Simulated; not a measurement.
# Ionisation potential and electron affinity of GeS (puckered)

Wanted: ionisation potential and electron affinity of GeS (puckered) from density functionals and G0W0.

Program: an electronic-structure code. Level of theory: density functionals and G0W0, plane waves, PAW, Coulomb interaction cut off across the vacuum. Results are calculated unless marked as measured.

Most raw output is cut from this account.

## Step 1: The structure

The cell holds 8 atoms: 4 Ge and 4 S. Cell: a = 4.325 Å, b = 3.682 Å, c = 39.000 Å, α = 90.0°, β = 90.0°, γ = 90.0°. Regions: layer 1, 4 atoms (2 Ge and 2 S); layer 2, 4 atoms (2 Ge and 2 S). Vacuum lies along c.

The structure was relaxed with PBE-D3(BJ). The runs that relaxed it are not among those shown. The default PAW set here is soft_2. Its files were made with PBE. The Coulomb interaction is cut off across the vacuum.

## Step 2: PBE, 4×6×1 mesh

Levels along a band path, at the cheap level, show where the edges lie and whether the meshes to come will hold them.

This step: DFT, PBE, plane waves, PAW.

input.yaml reads:

```yaml
crystal:
  lattice:
    - [4.3247791587, 0.0, 0.0]
    - [0.0, 3.6815728735, 0.0]
    - [0.0, 0.0, 39.0]
  atoms:
    - { symbol: Ge, position: [0.1213721527, 0.25, 0.3984705491] }
    - { symbol: Ge, position: [0.6252758821, 0.75, 0.465438222] }
    - { symbol: S, position: [0.4983958021, 0.75, 0.4043389755] }
    - { symbol: S, position: [1.0012918111, 0.25, 0.459036126] }
    - { symbol: Ge, position: [0.8786278473, 0.75, 0.6015294509] }
    - { symbol: Ge, position: [0.3747241179, 0.25, 0.534561778] }
    - { symbol: S, position: [0.5016041979, 0.25, 0.5956610245] }
    - { symbol: S, position: [-0.0012918111, 0.75, 0.540963874] }
  periodic: [true, true, false]
kpoints:
  mp_grid: { grid: [4, 6, 1] }
  band_path:
    path: [[0, 0, 0], [0.5, 0, 0], [0.5, 0.5, 0], [0, 0.5, 0], [0, 0, 0]]
    npoints: 10
hamiltonian:
  xc: pbe
scf:
  occupations: { method: fermi_dirac, width: 0.02 }
  n_extra_bands: 6
output:
  eigenvalues: true
  forces: true
  stress: true
  write_density: true
  write_potential: true
  elf: true
  volumetric_format: npy
```

Launch:

```
$ dft run input.yaml --threads 3 --pin off --max-ram 92160MiB --backend cuda --events-out ev --progress --plain --runs-dir out --devices 1 --max-vram 13GiB
```

The job ended after 8.1 s (1 × NVIDIA H100 80GB HBM3 (shared by 6 runs) with 3 threads of AMD EPYC 7R13 (Zen 3), shared host; peak memory 1.2 GiB; 8.2 s of CPU time).

Numbers from this step:

```yaml
filled_bands: 40
gap: 1.523 eV
valence_top_at: Γ
conduction_bottom_at: Γ
least_direct_gap: 1.523 eV
cell_height: 39.00 Å
thickness_between_outer_atoms: 7.919 Å
ionisation_potential_top_face: 4.947 eV
electron_affinity_top_face: 3.424 eV
```

The gap is direct, at Γ.

The planar mean of the electrostatic potential energy oscillates, so the rows of the table below give means over windows of 1 Å about each position, cut where the curve ends. Its maxima inside the range that stand out by 2 % of the span (Å: eV): -2.6: -3.17, 0.0: -1.55, 2.6: -3.17. Its minima: -3.9: -14.5, -1.4: -14.5, 1.4: -14.5, 3.9: -14.5.

The planar mean of the electrostatic potential energy by height above the sheet's middle; means over each step:

| height above the sheet's middle (Å) | planar mean of the electrostatic potential energy (eV) |
| --- | --- |
| -8 | -4.7e-4 |
| -7 | -0.00811 |
| -6 | -0.147 |
| -5 | -2.66 |
| -4 | -12.6 |
| -3 | -6.43 |
| -2 | -9.74 |
| -1 | -10.0 |
| 0 | -2.25 |
| 1 | -10.0 |
| 2 | -9.74 |
| 3 | -6.43 |
| 4 | -12.6 |
| 5 | -2.66 |
| 6 | -0.147 |
| 7 | -0.00811 |
| 8 | -4.7e-4 |

## Step 3: HSE06, 4×6×1 mesh

The screened hybrid is the usual rung above semilocal functionals: a quarter of exact exchange, cut off beyond a few ångström.

This step: DFT, HSE06, plane waves, PAW.

Changes to input.yaml since step 2:

```diff
@@ -18,8 +18,8 @@
   band_path:
-    path: [[0, 0, 0], [0.5, 0, 0], [0.5, 0.5, 0], [0, 0.5, 0], [0, 0, 0]]
-    npoints: 10
+    path: [[0.0, 0.0, 0.0], [0.5, 0.0, 0.0], [0.5, 0.5, 0.0], [0.0, 0.5, 0.0]]
+    npoints: 1
 hamiltonian:
-  xc: pbe
+  xc: hse06
 scf:
-  occupations: { method: fermi_dirac, width: 0.02 }
+  occupations: { method: fixed }
   n_extra_bands: 6
@@ -27,7 +27 @@
   eigenvalues: true
-  forces: true
-  stress: true
-  write_density: true
-  write_potential: true
-  elf: true
-  volumetric_format: npy
```

It took 36 s on 1 × NVIDIA H100 80GB HBM3 (shared by 6 runs) with 3 threads; peak memory 2 GiB; 60 s of CPU time.

Numbers from this step:

```yaml
gap: 2.172 eV
valence_top_at: X
conduction_bottom_at: Γ
least_direct_gap: 2.189 eV
cell_height: 39.00 Å
thickness_between_outer_atoms: 7.919 Å
ionisation_potential_top_face: 5.374 eV
electron_affinity_top_face: 3.202 eV
exact_exchange_fraction: 0.25
```

The gap stands +0.65 eV against PBE, and the valence top moves to (0.500, 0.000, 0.000).

## Step 4: G0W0@PBE, 538 bands, 6×6×1 mesh

Now the one-shot GW correction: screening in the RPA, then the self-energy of the levels asked for.

This step: G0W0 on PBE, plane waves, PAW.

Changes to input.yaml since step 3:

```diff
@@ -16,12 +16,12 @@
 kpoints:
-  mp_grid: { grid: [4, 6, 1] }
-  band_path:
-    path: [[0.0, 0.0, 0.0], [0.5, 0.0, 0.0], [0.5, 0.5, 0.0], [0.0, 0.5, 0.0]]
-    npoints: 1
+  mp_grid: { grid: [6, 6, 1] }
 hamiltonian:
-  xc: hse06
+  xc: pbe
 scf:
   occupations: { method: fixed }
-  n_extra_bands: 6
-output:
-  eigenvalues: true
+gw:
+  n_empty_bands: 498
+  ecut_chi: 50
+  qp_bands: [v2, c2]
+  qp_kpoints: band_edges
+  screening: { model: contour_deformation }
```

The job ended after 64 s (1 × NVIDIA H100 80GB HBM3 (shared by 6 runs) with 3 threads; peak memory 3.6 GiB; 1.8 min of CPU time).

This step gave:

| Item | Value |
| --- | --- |
| bands summed | 538 |
| plane waves in the screening matrix | 497 |
| G0W0 gap on the mesh | 2.111 eV |
| k of the valence top | 0.3333, 0, 0 |
| k of the conduction bottom | 0, 0, 0 |
| starting gap on the mesh | 1.522 eV |
| least direct G0W0 gap on the computed points | 2.117 eV |

The gap on the mesh goes from 1.52 eV to 2.11 eV, a correction of +0.59 eV, though a band edge has moved to another state.

## Step 5: G0W0@PBE, 1243 bands, 6×6×1 mesh

Bands and screening cutoff are moved together, since each hides the error of the other.

Changes to input.yaml since step 4:

```diff
@@ -21,5 +21,6 @@
   occupations: { method: fixed }
+  convergence: { dr2_threshold: 1.0e-10 }
 gw:
-  n_empty_bands: 498
-  ecut_chi: 50
+  n_empty_bands: 1203
+  ecut_chi: 90.0
   qp_bands: [v2, c2]
```

Wall time 3.1 min (1 × NVIDIA H100 80GB HBM3 (shared by 6 runs) with 3 threads); peak memory 8.8 GiB.

Numbers from this step:

| Item | Value |
| --- | --- |
| bands summed | 1243 |
| plane waves in the screening matrix | 1227 |
| G0W0 gap on the mesh | 2.242 eV |
| k of the valence top | 0.3333, 0, 0 |
| k of the conduction bottom | 0, 0, 0 |
| starting gap on the mesh | 1.522 eV |
| least direct G0W0 gap on the computed points | 2.246 eV |

Against the run with 6×6×1 mesh, 498 empty bands, screening to 50 eV, the gap moves by +0.13 eV.

## Step 6: Edges on one scale

Energies in eV below the vacuum level of the top face. Times are wall times on 1 × NVIDIA H100 80GB HBM3 (shared by 6 runs) with 3 threads of AMD EPYC 7R13 (Zen 3), shared host, good to a factor of about two.

| level | mesh | ionisation potential | electron affinity | difference | time |
| --- | --- | --- | --- | --- | --- |
| PBE | 4×6×1 | 4.95 | 3.42 | 1.52 | 8.1 s |
| HSE06 | 4×6×1 | 5.37 | 3.20 | 2.17 | 36 s |
| G0W0@PBE, 538 bands | 6×6×1 | 5.09 | 2.98 | 2.11 | 64 s |
| G0W0@PBE, 1243 bands | 6×6×1 | 5.40 | 3.16 | 2.24 | 3.1 min |

## Step 7: Outcome

```
PBE                                            : IP 4.95 eV, EA 3.42 eV
HSE06                                          : IP 5.37 eV, EA 3.20 eV
G0W0@PBE, 1243 bands (short of the band limit) : IP 5.40 eV, EA 3.16 eV
estimated G0W0 limit                           : IP 5.63 eV, EA 3.29 eV
known limits                                   : not at the basis limit; coarse mesh for a sheet; no spin-orbit coupling
```

**Reading.** From 538 to 1243 bands the ionisation potential grows by +0.31 eV while the gap changes by +0.13 eV. A line in one over the bands estimates limits of 5.63 eV and 3.29 eV. Absolute G0W0 levels, the valence edge above all, usually converge more slowly with bands than the gap, and all values hold for this one mesh. The mesh in the plane is coarse for a sheet; gap and any exciton binding can still move on denser ones. The many-body steps are scalar-relativistic: spin-orbit coupling is not in them.

[Paths, hosts, dates, memory and timing lines, banners, echoed tables and standing remarks are left out of the program output.]

[Logs are printed without paths, hosts, clocks, repeated set-up lines and the standing remarks that a program may print on its own settings, such as how far it seeks lower states.]

[Runs of the session that timed out or met a known fault of the program may be left out.]

[Cells called generated may have been cut or substituted from an entry of the Crystallography Open Database or the Materials Project.]

[Hosts, paths, dates, database ids (printed as entryN), source tags and the programs' standing remarks are cut or masked in the printed files.]
